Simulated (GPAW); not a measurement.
Records of electronic-structure calculations.

```
! title: Nb2N(OH)2 MXene monolayer in an electric field
! method: GPAW, PAW setups; slab in vacuum (and 2 further levels or steps)
! program: GPAW 26.7.0
! settings of one run: mode pw, cutoff 500 eV, PBE, k mesh (12, 12), fermi-dirac smearing, smearing width 0.05 eV, nbands 160, dipole on, probe 6.8 Å, vac 9 Å
! cost: 10 runs, 88 min in all on 1 thread of Arm Neoverse V1, shared host (the runs of this entry)
! notes: The cell holds an odd number of electrons, so without spin polarisation it must come out metallic and without a moment, whatever its true state. The layer’s cell and atoms come from the relaxation; spin-orbit coupling and temperature are left out.
! work function, upper and lower face: 2.539 and 2.550 eV
! dipole along the normal: 5.4e-4 e Å
! induced dipole per field: 0.605 e Å per V/Å
! out-of-plane polarisability per area, α/(ε0 A): 12.3 Å
CELL_PARAMETERS angstrom
3.20941 0.00000 0.00000
-1.60470 2.77943 0.00000
0.00000 0.00000 24.70840
ATOMIC_POSITIONS crystal
H 0.33333 0.66667 0.36425
O 0.33333 0.66667 0.40392
Nb 0.66667 0.33333 0.45742
N 0.00000 0.00000 0.50000
Nb 0.33333 0.66667 0.54258
O 0.66667 0.33333 0.59608
H 0.66667 0.33333 0.63575
```

[Logs are printed without paths, hosts, clocks, repeated set-up lines and the standing remarks that a program may print on its own settings, such as how far it seeks lower states.]

[Hosts, paths, dates, database ids (printed as entryN), source tags and the programs' standing remarks are cut or masked in the printed files.]
